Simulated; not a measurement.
### Li4BeSb2 (built on the sites of a database entry of K4BeP2): from the cell to its phonons

Symmetry: R-3m, No. 166, trigonal system. Conventional cell: a = 4.739 Å, b = 4.739 Å, c = 24.152 Å, α = 90.00°, β = 90.00°, γ = 120.00°. Nearest to Li lie 3 Sb at 2.83 Å and 3 Li at 3.11 Å and 3 Be at 3.12 Å. Li has 4 Sb at 2.81 to 2.84 Å and 3 Li at 3.11 Å nearest. Be has 2 Sb at 2.25 Å nearest. Nearest to Sb lie 1 Be at 2.25 Å and 7 Li at 2.81 to 2.84 Å. Farther neighbours are not listed.

```xyz
7
Lattice="2.3694 1.3679 8.0507 -2.3694 1.3679 8.0507 0.0000 -2.7359 8.0507" Properties=species:S:1:pos:R:3 pbc="T T T"
Li    0.0000    0.0000    9.5605
Li    0.0000    0.0000   14.5917
Li    0.0000    0.0000    5.0580
Li    0.0000    0.0000   19.0942
Be    0.0000    0.0000    0.0000
Sb    0.0000    0.0000    2.2490
Sb    0.0000    0.0000   21.9031
```

| Item | Value |
| --- | --- |
| method | DFT PBEsol, scalar-relativistic, plane waves, PAW |
| program | unnamed code |
| settings of one run | cutoff 420 eV, 10×10×10 k-mesh, fixed occupations |
| cost | 4 runs, 6 min in all on 8 threads of Arm Neoverse V2, shared host (the runs of this entry) |
| notes | The structure was built from a prototype and need not be the compound’s stable phase. Spin-orbit coupling is left out, which can matter for the heavy elements here. The starting cell was built on a prototype and not taken from a measurement, so the phase need not exist. With the macroscopic field of the longitudinal modes the top of the zone-centre spectrum lies at 761 cm⁻¹, against 746 cm⁻¹ without it. These are harmonic frequencies at zero temperature: anharmonic shifts, linewidths and thermal expansion are left out. |
| space group after relaxation (within 0.01 Å) | R-3m |
| volume per atom | 22.4 Å³ |
| gap on the k-mesh | 0.437 eV |
| highest optical mode at the zone centre (no LO-TO term) | 746 cm⁻¹ |
| top of the zone-centre spectrum with the field | 761 cm⁻¹ |
| lowest optical zone-centre mode | 16.2 cm⁻¹ |
| mean high-frequency dielectric constant | 7.20 |
| mean static dielectric constant | 10.3 |
| largest Born charge (third of the trace) | -2.08 e |
| imaginary modes at Γ (the only wavevector solved) | none |

The structure is stable against zone-centre distortions, since no mode there is imaginary; other wavevectors were not solved, so zone-boundary instabilities are untested. Without the field, the optical modes at Γ span 16 to 746 cm⁻¹.

[Logs are printed without paths, hosts, clocks, repeated set-up lines and the standing remarks that a program may print on its own settings, such as how far it seeks lower states.]

[Hosts, paths, dates, database ids (printed as entryN), source tags and the programs' standing remarks are cut or masked in the printed files.]
